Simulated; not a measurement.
# Magnetoresistance across the layers: Ir(100) / 2 Fe(100) / 4 Ir(100) / 2 Fe(100) / Ir(100)

Aim: conductance with parallel and antiparallel films against the spacer's thickness, first Ir(100) / 2 Fe(100) / 4 Ir(100) / 2 Fe(100) / Ir(100).

Method: plane-wave DFT, PBE, PAW files, collinear spin; ballistic transport by layer matching (Landauer), zero bias; PAW set soft_1.

Report form: the programs' logs are mostly left out.

In doubt: warnings of the run leave room for a lower electronic state (steps 2, 7), so energies may not be the lowest and differences between runs may mislead.

## Step 1: The starting structure

The cell holds 16 atoms: 12 Ir and 4 Fe. Cell: a = 2.715 Å, b = 2.715 Å, c = 29.428 Å, α = 90.0°, β = 90.0°, γ = 90.0°. It derives from Ir and Fe. Regions: lead, 8 atoms (8 Ir); films, 8 atoms (4 Fe and 4 Ir). The structure is stacked along c, and the current runs across the ab planes.

## Step 2: Parallel, 4-layer spacer

Two magnetic films with parallel starting moments sit in the lead. A narrow smearing and a dense mesh are used since the coupling energy is a small difference of large numbers. Energies from -0.27 to 0.27 eV in steps of 0.036 eV cover the slope of the Fermi function at 300 K, so the program can form a conductance.

File input.yaml:

```yaml
crystal:
  lattice:
    - [2.7148657757, 0.0, 0.0]
    - [0.0, 2.7148657757, 0.0]
    - [0.0, 0.0, 29.4276986058]
  atoms:
    - { symbol: Ir, position: [0.0, 0.0, 0.0326172295] }
    - { symbol: Ir, position: [0.5, 0.5, 0.0978516886] }
    - { symbol: Ir, position: [0.0, 0.0, 0.1630861477] }
    - { symbol: Ir, position: [0.5, 0.5, 0.2283206067] }
    - { symbol: Fe, position: [0.0, 0.0, 0.2880861477], spin: 3.0 }
    - { symbol: Fe, position: [0.5, 0.5, 0.3423827705], spin: 3.0 }
    - { symbol: Ir, position: [0.0, 0.0, 0.4021483114] }
    - { symbol: Ir, position: [0.5, 0.5, 0.4673827705] }
    - { symbol: Ir, position: [0.0, 0.0, 0.5326172295] }
    - { symbol: Ir, position: [0.5, 0.5, 0.5978516886] }
    - { symbol: Fe, position: [0.0, 0.0, 0.6576172295], spin: 3.0 }
    - { symbol: Fe, position: [0.5, 0.5, 0.7119138523], spin: 3.0 }
    - { symbol: Ir, position: [0.0, 0.0, 0.7716793933] }
    - { symbol: Ir, position: [0.5, 0.5, 0.8369138523] }
    - { symbol: Ir, position: [0.0, 0.0, 0.9021483114] }
    - { symbol: Ir, position: [0.5, 0.5, 0.9673827705] }
magnetization:
  spin_polarized: true
kpoints:
  mp_grid: { grid: [15, 15, 1] }
hamiltonian:
  xc: pbe
  pseudopotentials: { kind: paw, paw: { folder: soft_1 } }
scf:
  occupations: { method: fermi_dirac, width: 0.05 }
output:
  transmission:
    leads: [[0, 1]]
    kmesh: [24, 24]
    e_range: [-0.27, 0.27]
    de: 0.036
  write_potential: true
  write_density: true
  volumetric_format: npy
```

On the command line:

```bash
$ dft run input.yaml --threads 8 --pin off --max-ram 15360MiB --backend cpu --events-out ev --progress --plain --runs-dir out
```

Run time: 2.9 min. Hardware: 8 threads of Intel Xeon at 2.70GHz, shared host; peak memory 2.8 GiB.

This step gave:

```
free energy                                                                : -161163.8393 eV
energy at zero smearing                                                    : -161163.7682 eV
Fermi energy                                                               : 24.03 eV
magnetization                                                              : 9.949 μB
absolute magnetization                                                     : 11.03 μB
cell area                                                                  : 7.370 Å²
step of the lead's potential                                               : 14.5 meV
ballistic conductance of the lead                                          : 2.13e15 S/m²
estimated errors of the lead's conductance                                 : 0, 7.6, 0.2 % (band edges, k-mesh, distance from neutral)
lead conductance per cell                                                  : 2.028 G₀
conductance of the junction                                                : 6.92e14 S/m²
junction conductance per cell                                              : 0.6579 G₀
estimated errors of the junction's conductance                             : 0.1, 0.3, 7.8, 21.9, 0.2 % (energy step, band edges, k-mesh, leads' steps, distance from neutral)
area resistance that the stack adds (contact term taken off, spin by spin) : 0.9387 fΩ m²
```

Per spin. Transmission, zone mean against energy, zero at the Fermi level:

```tsv
energy (eV)	T up	T down
-0.270	0.898	0.387
-0.234	0.901	0.472
-0.198	0.905	0.494
-0.162	0.866	0.469
-0.126	0.842	0.461
-0.090	0.826	0.488
-0.054	0.816	0.485
-0.018	0.828	0.492
0.018	0.811	0.492
0.054	0.811	0.539
0.090	0.774	0.560
0.126	0.734	0.561
0.162	0.691	0.559
0.198	0.665	0.635
0.234	0.718	0.633
0.270	0.721	0.643
```

Per spin. Open channels, zone mean against energy, zero at the Fermi level:

```tsv
energy (eV)	lead up	lead down
-0.270	1.78	1.75
-0.234	1.77	1.77
-0.198	1.85	1.85
-0.162	1.85	1.87
-0.126	1.93	1.90
-0.090	1.97	1.99
-0.054	1.99	2.01
-0.018	2.03	2.01
0.018	2.06	2.06
0.054	1.99	2.02
0.090	2.03	2.03
0.126	2.03	2.03
0.162	2.03	2.03
0.198	2.14	2.12
0.234	2.15	2.13
0.270	2.09	2.09
```

Transmission over k1 and k2. At -0.0180 eV from the Fermi level (the log's summary may quote the solved energy on the other side of it), spin up.

Ten even steps from '_' (0.00) to '@' (2.00):
```
@@@@====++__==....____++..++____....==__++====@@
--====__========____--======--____========__====
@@==____==****--::==--::..::--==::--****==____==
**++====--====::________..________::====--====++
____==**==--==####==::__--__::==####==--==**==__
__====**====**##%%++----==----++%%##**====**====
##..==--::####****%%++**##**++%%****####::--==..
....__::__##%%****%%####%%####%%****%%##__::__..
______==__==++%%%%**==::##::==**%%%%++==__==____
____----__::--++##==..::++::..==##++--::__----__
++++==::____--**##::::==##==::::##**--____::==++
__..==....--==##%%##++######++##%%##==--....==..
++++==::____--**##::::==##==::::##**--____::==++
____----__::--++##==..::++::..==##++--::__----__
______==__==++%%%%**==::##::==**%%%%++==__==____
....__::__##%%****%%####%%####%%****%%##__::__..
##..==--::####****%%++**##**++%%****####::--==..
__====**====**##%%++----==----++%%##**====**====
____==**==--==####==::__--__::==####==--==**==__
**++====--====::________..________::====--====++
@@==____==****--::==--::..::--==::--****==____==
--====__========____--======--____========__====
@@@@====++__==....____++..++____....==__++====@@
@@@@--@@**____##..____++__++____..##____**@@--@@
```
Columns: k1 (b1) from -0.5 to 0.458; rows upwards: k2 (b2) from -0.5 to 0.458.

Open channels over k1 and k2. At -0.0180 eV from the Fermi level (the log's summary may quote the solved energy on the other side of it), spin up.

Ten even steps from '0' (0.00) to '9' (4.00):
```
997550225555555552205579
977522222555555522222577
555277777795559777777255
552722222227772222222725
002722555555555555522720
022725555555555555552722
522725555555555555552722
552725555555555555552725
555725555577777555552755
555925555777777755552955
555575555779997755557555
555575555779997755557555
555575555779997755557555
555925555777777755552955
555725555577777555552755
552725555555555555552725
522725555555555555552722
022725555555555555552722
002722555555555555522720
552722222227772222222725
555277777795559777777255
977522222555555522222577
997550225555555552205579
999550055555555555005599
```
Columns: k1 (b1) from -0.5 to 0.458; rows upwards: k2 (b2) from -0.5 to 0.458.

The lead's potential steps by 14 meV from period to period, small in itself. The program estimates the junction's conductance to 7.8 % from the k-mesh, 0.2 % from the leads' distance from neutral and 22 % from their steps; more lead layers would test the latter.

By hand: 1/G − 1/G_lead = 1/0.6916 − 1/2.132 = 0.977 fΩ m² with G in 10¹⁵ S/m²; the program, which takes the two spins apart, gives 0.939.

## Step 3: Antiparallel, 4-layer spacer, alignment antiparallel

The second film's moments are reversed.

Changes to input.yaml since step 2:

```diff
@@ -16,4 +16,4 @@
     - { symbol: Ir, position: [0.5, 0.5, 0.5978516886] }
-    - { symbol: Fe, position: [0.0, 0.0, 0.6576172295], spin: 3.0 }
-    - { symbol: Fe, position: [0.5, 0.5, 0.7119138523], spin: 3.0 }
+    - { symbol: Fe, position: [0.0, 0.0, 0.6576172295], spin: -3.0 }
+    - { symbol: Fe, position: [0.5, 0.5, 0.7119138523], spin: -3.0 }
     - { symbol: Ir, position: [0.0, 0.0, 0.7716793933] }
@@ -40 +40,2 @@
   volumetric_format: npy
+  elf: true
```

Wall time 3.3 min (8 threads); peak memory 3 GiB; 19 min of CPU time.

This step gave:

```
free energy                                                                : -161163.8767 eV
energy at zero smearing                                                    : -161163.8126 eV
Fermi energy                                                               : 24.02 eV
absolute magnetization                                                     : 11.21 μB
step of the lead's potential                                               : 14 meV
estimated errors of the lead's conductance                                 : 0, 7.6, 0.1 % (band edges, k-mesh, distance from neutral)
lead conductance per cell                                                  : 2.026 G₀
conductance of the junction                                                : 4.60e14 S/m²
junction conductance per cell                                              : 0.4377 G₀
estimated errors of the junction's conductance                             : 0.9, 0.7, 12.2, 20.2, 0.2 % (energy step, band edges, k-mesh, leads' steps, distance from neutral)
area resistance that the stack adds (contact term taken off, spin by spin) : 1.704 fΩ m²
```

Per spin. Transmission, zone mean against energy, zero at the Fermi level:

```tsv
energy (eV)	T up	T down
-0.270	0.387	0.387
-0.234	0.411	0.410
-0.198	0.442	0.442
-0.162	0.407	0.410
-0.126	0.412	0.412
-0.090	0.421	0.421
-0.054	0.434	0.434
-0.018	0.425	0.425
0.018	0.445	0.444
0.054	0.444	0.445
0.090	0.446	0.447
0.126	0.442	0.443
0.162	0.436	0.439
0.198	0.443	0.444
0.234	0.469	0.470
0.270	0.456	0.455
```

Transmission over k1 and k2. At -0.0180 eV from the Fermi level (the log's summary may quote the solved energy on the other side of it), spin up.

Ten even steps from '0' (0.00) to '9' (1.20):
```
775300100740104700100357
858001240833133804210085
130014325644144652341003
000100200003130000200100
001400777226062277700410
012327786452125468772321
104207864454245446870240
000507642254145224670500
278602442035153024420687
043402555378487355520434
103436244589898544263430
111110121148384112101111
103436244589898544263430
043402555378487355520434
278602442035153024420687
000507642254145224670500
104207864454245446870240
012327786452125468772321
001400777226062277700410
000100200003130000200100
130014325644144652341003
858001240833133804210085
775300100740104700100357
778100010201110201000187
```
Columns: k1 (b1) from -0.5 to 0.458; rows upwards: k2 (b2) from -0.5 to 0.458.

Transmission over k1 and k2. At -0.0180 eV from the Fermi level (the log's summary may quote the solved energy on the other side of it), spin down.

Ten even steps from '_' (0.00) to '@' (1.20):
```
####++--____..____##==__..__==##____..____--++##
%%++%%____..::==__%%----..----%%__==::..____%%++
..--____..==--::++**====..====**++::--==..____--
______..____::________--..--________::____..____
____..==____######::::**__**::::######____==..__
__..::--::####%%**==++::..::++==**%%####::--::..
..__==::__##%%**====++==::==++====**%%##__::==__
______++__##**==::::++==..==++::::==**##__++____
::##%%**__::====::__--++..++--__::====::__**%%##
__==--==__::++++++--##%%==%%##--++++++::__==--==
..__--==--**::====++%%@@%%@@%%++====::**--==--__
..........__..::....==%%--%%==....::..__........
..__--==--**::====++%%@@%%@@%%++====::**--==--__
__==--==__::++++++--##%%==%%##--++++++::__==--==
::##%%**__::====::__--++..++--__::====::__**%%##
______++__##**==::::++==..==++::::==**##__++____
..__==::__##%%**====++==::==++====**%%##__::==__
__..::--::####%%**==++::..::++==**%%####::--::..
____..==____######::::**__**::::######____==..__
______..____::________--..--________::____..____
..--____..==--::++**====..====**++::--==..____--
%%++%%____..::==__%%----..----%%__==::..____%%++
####++--____..____##==__..__==##____..____--++##
####%%..______..__::__......__::__..______..%%##
```
Columns: k1 (b1) from -0.5 to 0.458; rows upwards: k2 (b2) from -0.5 to 0.458.

Spin density in the ca plane at fractional y = 0.000, with atoms of Ir and Fe within 0.2 Å of it.

Ten even steps from '0' (0.0 e/Å³) to '9' (4.5 e/Å³), each cell a mean:
```
00000000000000000000002741000000000000000000
00000000000000000000000210000000000000000000
00000000000000000000000000000000000000000000
00000000000000000000000000000000000000000000
00000000000000000000000000000000000000000000
00000000000000000000000100000000000000000000
00000000000000000000001430000000000000000000
00000000000000000000004971000000000000000000
```
Columns run along c (16.0 Å, from fractional 0.00 to 0.54 of the cell), rows up along a (2.7 Å). Atoms in or near the plane, at fractional coordinates: Ir at (0.03, 0.00), Ir at (0.16, 0.00), Fe at (0.29, 0.00), Ir at (0.40, 0.00), Ir at (0.53, 0.00).

Electrostatic potential energy in the ca plane at fractional y = 0.000, with atoms of Ir and Fe within 0.2 Å of it. With pseudopotentials it is smooth inside the atoms' cores, unlike the true potential.

Values in eV, 5 rows by 16 columns, each cell a mean:
```
 13 -41   3  25   2 -40  13  25  -8 -14  25   2 -40  14  25 -11
 22   4  20  23  19   4  22  23  17  16  25  19   4  22  23  15
 24  19  23  22  23  19  23  22  24  24  24  24  20  23  22  22
 20 -14  15  24  14 -13  19  24   8   5  25  14 -13  20  24   7
 10 -47  -1  26  -2 -46  10  25 -14 -19  24  -3 -46  11  25 -16
```
Columns run along c (16.0 Å, from fractional 0.36 to 0.90 of the cell; values clipped at the 3rd and 97th percentile), rows up along a (2.7 Å). Atoms in or near the plane, at fractional coordinates: Ir at (0.40, 0.00), Ir at (0.53, 0.00), Fe at (0.66, 0.00), Ir at (0.77, 0.00).

Valence density in the ca plane at fractional y = 0.000, with atoms of Ir and Fe within 0.2 Å of it. It is the smooth field of the valence electrons, not physical close to the nuclei.

Ten steps, logarithmic in the rise over the least value, from '0' (0 e/Å³) to '9' (27 e/Å³), each cell a mean:
```
36776300001467752000027985100136776310001467
24654200001356531000014652000024554210001356
12332101111123211011001111000012332101111123
01111011110011110111100000000001111011110011
11221111110112110111100000000001221111110112
13443100001245421000012431000013443100001245
35765200001467641000026874100125675310001467
36776310001577752000038995100136776310001577
```
Columns run along c (16.0 Å, from fractional 0.00 to 0.54 of the cell), rows up along a (2.7 Å). Atoms in or near the plane, at fractional coordinates: Ir at (0.03, 0.00), Ir at (0.16, 0.00), Fe at (0.29, 0.00), Ir at (0.40, 0.00), Ir at (0.53, 0.00).

The conductance of the junction is 4.6e14 S/m², 33 % under the 6.9e14 S/m² of the last finished run.

## Step 4: Magnetoresistance, 4-layer spacer

This step: plane-wave DFT, PBE, PAW files, collinear spin; ballistic transport by layer matching (Landauer), zero bias; (parallel - antiparallel) / antiparallel conductance; PAW set soft_1.

This step gave:

| Property | Result |
| --- | --- |
| parallel | 6.92e14 |
| antiparallel | 4.60e14 |
| magnetoresistance | 50.29 % |

Parallel films pass 0.692 and antiparallel ones 0.460×10¹⁵ S/m², a magnetoresistance of 50 %: one spin passes both films easily only when they are parallel.

## Step 5: Coupling energy, 4-layer spacer

This step: plane-wave DFT, PBE, PAW files, collinear spin; ballistic transport by layer matching (Landauer), zero bias; (E parallel - E antiparallel) / 2A, printed in mJ/m^2; PAW set soft_1.

Numbers from this step:

```
E parallel less E antiparallel : 0.04441 eV
coupling of the two films      : 48.27 mJ/m²
```

The antiparallel state lies lower, by 44 meV per cell.

## Step 6: Parallel, 5-layer spacer, spacer layers 5

The spacer grows to 5 layers, parallel moments first.

This step: plane-wave DFT, PBE, PAW files, collinear spin; ballistic transport by layer matching (Landauer), zero bias; PAW set soft_1.

System of this step: Ir(100) / 2 Fe(100) / 5 Ir(100) / 2 Fe(100) / Ir(100). The cell holds 18 atoms: 14 Ir and 4 Fe. Its edges and angles: a = 2.715 Å, b = 2.715 Å, c = 33.267 Å, α = 90.0°, β = 90.0°, γ = 90.0°. It derives from Ir and Fe. Regions: lead, 9 atoms (9 Ir); films, 9 atoms (4 Fe and 5 Ir). The structure is stacked along c, and the current runs across the ab planes.

File input.yaml:

```yaml
crystal:
  lattice:
    - [2.7148657757, 0.0, 0.0]
    - [0.0, 2.7148657757, 0.0]
    - [0.0, 0.0, 33.2670986058]
  atoms:
    - { symbol: Ir, position: [0.0, 0.0, 0.0288528318] }
    - { symbol: Ir, position: [0.5, 0.5, 0.0865584954] }
    - { symbol: Ir, position: [0.0, 0.0, 0.1442641589] }
    - { symbol: Ir, position: [0.5, 0.5, 0.2019698225] }
    - { symbol: Fe, position: [0.0, 0.0, 0.254837743], spin: 3.0 }
    - { symbol: Fe, position: [0.5, 0.5, 0.3028679205], spin: 3.0 }
    - { symbol: Ir, position: [0.0, 0.0, 0.3557358411] }
    - { symbol: Ir, position: [0.5, 0.5, 0.4134415046] }
    - { symbol: Ir, position: [0.0, 0.0, 0.4711471682] }
    - { symbol: Ir, position: [0.5, 0.5, 0.5288528318] }
    - { symbol: Ir, position: [0.0, 0.0, 0.5865584954] }
    - { symbol: Fe, position: [0.5, 0.5, 0.6394264159], spin: 3.0 }
    - { symbol: Fe, position: [0.0, 0.0, 0.6874565934], spin: 3.0 }
    - { symbol: Ir, position: [0.5, 0.5, 0.7403245139] }
    - { symbol: Ir, position: [0.0, 0.0, 0.7980301775] }
    - { symbol: Ir, position: [0.5, 0.5, 0.8557358411] }
    - { symbol: Ir, position: [0.0, 0.0, 0.9134415046] }
    - { symbol: Ir, position: [0.5, 0.5, 0.9711471682] }
magnetization:
  spin_polarized: true
kpoints:
  mp_grid: { grid: [15, 15, 1] }
hamiltonian:
  xc: pbe
  pseudopotentials: { kind: paw, paw: { folder: soft_1 } }
scf:
  occupations: { method: fermi_dirac, width: 0.05 }
output:
  transmission:
    leads: [[0, 1]]
    kmesh: [24, 24]
    e_range: [-0.27, 0.27]
    de: 0.036
  write_potential: true
  write_density: true
  volumetric_format: npy
```

Run time: 3.1 min. Hardware: 8 threads; peak memory 3.5 GiB.

This step gave:

| Quantity | Value |
| --- | --- |
| free energy | -185037.5254 eV |
| energy at zero smearing | -185037.4560 eV |
| Fermi energy | 24.23 eV |
| magnetization | 9.755 μB |
| absolute magnetization | 11.11 μB |
| step of the lead's potential | 7.5 meV |
| estimated errors of the lead's conductance | 0, 7.6, 0.2 % (band edges, k-mesh, distance from neutral) |
| lead conductance per cell | 2.027 G₀ |
| conductance of the junction | 6.81e14 S/m² |
| junction conductance per cell | 0.6478 G₀ |
| estimated errors of the junction's conductance | 0.2, 0, 7.2, 7.2, 0.6 % (energy step, band edges, k-mesh, leads' steps, distance from neutral) |
| area resistance that the stack adds (contact term taken off, spin by spin) | 0.9765 fΩ m² |

Per spin. Transmission, zone mean against energy, zero at the Fermi level:

```tsv
energy (eV)	T up	T down
-0.270	0.786	0.351
-0.234	0.740	0.371
-0.198	0.723	0.382
-0.162	0.725	0.381
-0.126	0.727	0.430
-0.090	0.757	0.489
-0.054	0.782	0.479
-0.018	0.761	0.500
0.018	0.762	0.573
0.054	0.759	0.551
0.090	0.772	0.575
0.126	0.806	0.605
0.162	0.812	0.588
0.198	0.802	0.585
0.234	0.824	0.604
0.270	0.758	0.637
```

The conductance of the junction is 6.8e14 S/m², 48 % over the 4.6e14 S/m² of the last finished run.

## Step 7: Antiparallel, 5-layer spacer, spacer layers 5, alignment antiparallel

Changes to input.yaml since step 6:

```diff
@@ -17,4 +17,4 @@
     - { symbol: Ir, position: [0.0, 0.0, 0.5865584954] }
-    - { symbol: Fe, position: [0.5, 0.5, 0.6394264159], spin: 3.0 }
-    - { symbol: Fe, position: [0.0, 0.0, 0.6874565934], spin: 3.0 }
+    - { symbol: Fe, position: [0.5, 0.5, 0.6394264159], spin: -3.0 }
+    - { symbol: Fe, position: [0.0, 0.0, 0.6874565934], spin: -3.0 }
     - { symbol: Ir, position: [0.5, 0.5, 0.7403245139] }
```

Wall time 4.1 min (8 threads); peak memory 3.6 GiB; 25 min of CPU time.

Numbers from this step:

| Item | Value |
| --- | --- |
| free energy | -185037.5087 eV |
| energy at zero smearing | -185037.4347 eV |
| Fermi energy | 24.22 eV |
| absolute magnetization | 11.17 μB |
| step of the lead's potential | 4.1 meV |
| estimated errors of the lead's conductance | 0, 7.7, 0.1 % (band edges, k-mesh, distance from neutral) |
| lead conductance per cell | 2.025 G₀ |
| conductance of the junction | 4.74e14 S/m² |
| junction conductance per cell | 0.4507 G₀ |
| estimated errors of the junction's conductance | 0.3, 0.1, 10.8, 6.5, 0.1 % (energy step, band edges, k-mesh, leads' steps, distance from neutral) |
| area resistance that the stack adds (contact term taken off, spin by spin) | 1.641 fΩ m² |

Per spin. Table of transmission, zone mean, T up = T down by energy, zero at the Fermi level:

```tsv
energy (eV)	transmission, zone mean, T up = T down
-0.270	0.427
-0.234	0.437
-0.198	0.419
-0.162	0.424
-0.126	0.426
-0.090	0.434
-0.054	0.464
-0.018	0.445
0.018	0.457
0.054	0.459
0.090	0.468
0.126	0.482
0.162	0.458
0.198	0.455
0.234	0.467
0.270	0.466
```

The conductance of the junction is 4.7e14 S/m², 30 % under the 6.8e14 S/m² of the last finished run.

[end of part 1 of 2]

[Logs are printed without paths, hosts, clocks, repeated set-up lines and the standing remarks that a program may print on its own settings, such as how far it seeks lower states.]

[Hosts, paths, dates, database ids (printed as entryN), source tags and the programs' standing remarks are cut or masked in the printed files.]
